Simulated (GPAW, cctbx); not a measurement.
# MgO under hydrostatic strain (PBE): the 111 structure factor

Question: how do the X-ray and electron structure factors of 111 follow the lattice constant, and does the bonding part keep its size?

MgO (Fm-3m, 8 atoms in the cube) is run at 7 fixed lattice constants; settings at the smallest: PBE, 600 eV, 10×10×10 k-points, Fermi–Dirac width 0.02 eV. All densities: GPAW, PBE, all-electron density rebuilt from PAW, static atoms, no spin–orbit coupling; “free” means superposed spherical PBE atoms. F and V are absolute values.

| a (Å) | d (Å) | F free (e) | F crystal (e) | ΔF (e) | V free (V) | V crystal (V) | Δρ at the bond midpoint (e/Å³) |
| --- | --- | --- | --- | --- | --- | --- | --- |
| 4.0858 | 2.3589 | 12.69 | 11.28 | -1.40 | 1.238 | 1.764 | +0.04 |
| 4.2049 | 2.4277 | 12.62 | 11.21 | -1.41 | 1.226 | 1.740 | +0.04 |
| 4.2560 | 2.4572 | 12.60 | 11.18 | -1.42 | 1.221 | 1.731 | +0.03 |
| 4.3113 | 2.4891 | 12.57 | 11.14 | -1.43 | 1.214 | 1.722 | +0.03 |
| 4.3667 | 2.5211 | 12.55 | 11.11 | -1.45 | 1.207 | 1.713 | +0.03 |
| 4.4262 | 2.5555 | 12.52 | 11.06 | -1.46 | 1.200 | 1.704 | +0.03 |

**Problem.** Fit |V(111)| of the crystal against a and predict it at a = 4.1496 Å.

Take x = a − 4.3. Least squares by hand for |V| = A + B·x, n = 6: Σx = -0.14910, Σy = 10.3740, Σx² = 0.077365, Σxy = -0.2707. B = (nΣxy − ΣxΣy)/(nΣx² − (Σx)²) = -0.1756, A = (Σy − BΣx)/n = 1.7246. Residuals: +0.002, -0.001, -0.001, -0.001, 0.000, +0.002 V.

At x = -0.1504 the line gives 1.751 V.

A parabola through the same points has an x² coefficient of +0.1020 (r.m.s. residual 0.000, against 0.001 for the line) and gives 1.751 V.

The withheld run gives 1.750 V: the line misses by +0.001 and the parabola by +0.001 V, on a range of 0.060 V across the series. Its full row: a (Å) 4.1496, d (Å) 2.3958, F free (e) 12.65, F crystal (e) 11.25, ΔF (e) -1.41, V free (V) 1.232, V crystal (V) 1.750, Δρ at the bond midpoint (e/Å³) +0.04.

|V| falls by 0.007 V, or 0.4 %, for each per cent of expansion. The bonding part ΔF goes from -1.40 e at the smallest cell to -1.46 e at the largest, nearly constant. In V it is worth +42.5 to +42.0 %.

Wall times in the study that this comes from, which may hold more runs than are used here (MgO), on shared hosts:

| program | run | level | atoms | k-mesh | cutoff | hardware | runs | wall time |
| --- | --- | --- | --- | --- | --- | --- | --- | --- |
| GPAW | SCF and density | PBE | 2 | 10×10×10 | 600 eV | 4 MPI ranks of Arm Neoverse V2 | 1 | 6.1 s |
| cctbx | structure factors | – | – | – | – | 1 thread of Arm Neoverse V2 | 7 | 0.24 to 0.3 s each |
| GPAW | SCF and density | PBE | 2 | 9×9×9 | 600 eV | 4 MPI ranks of Arm Neoverse V2 | 6 | 5 to 5.6 s each |

Each time is that of one step. Some steps read the files of earlier runs, which need not all be listed here.
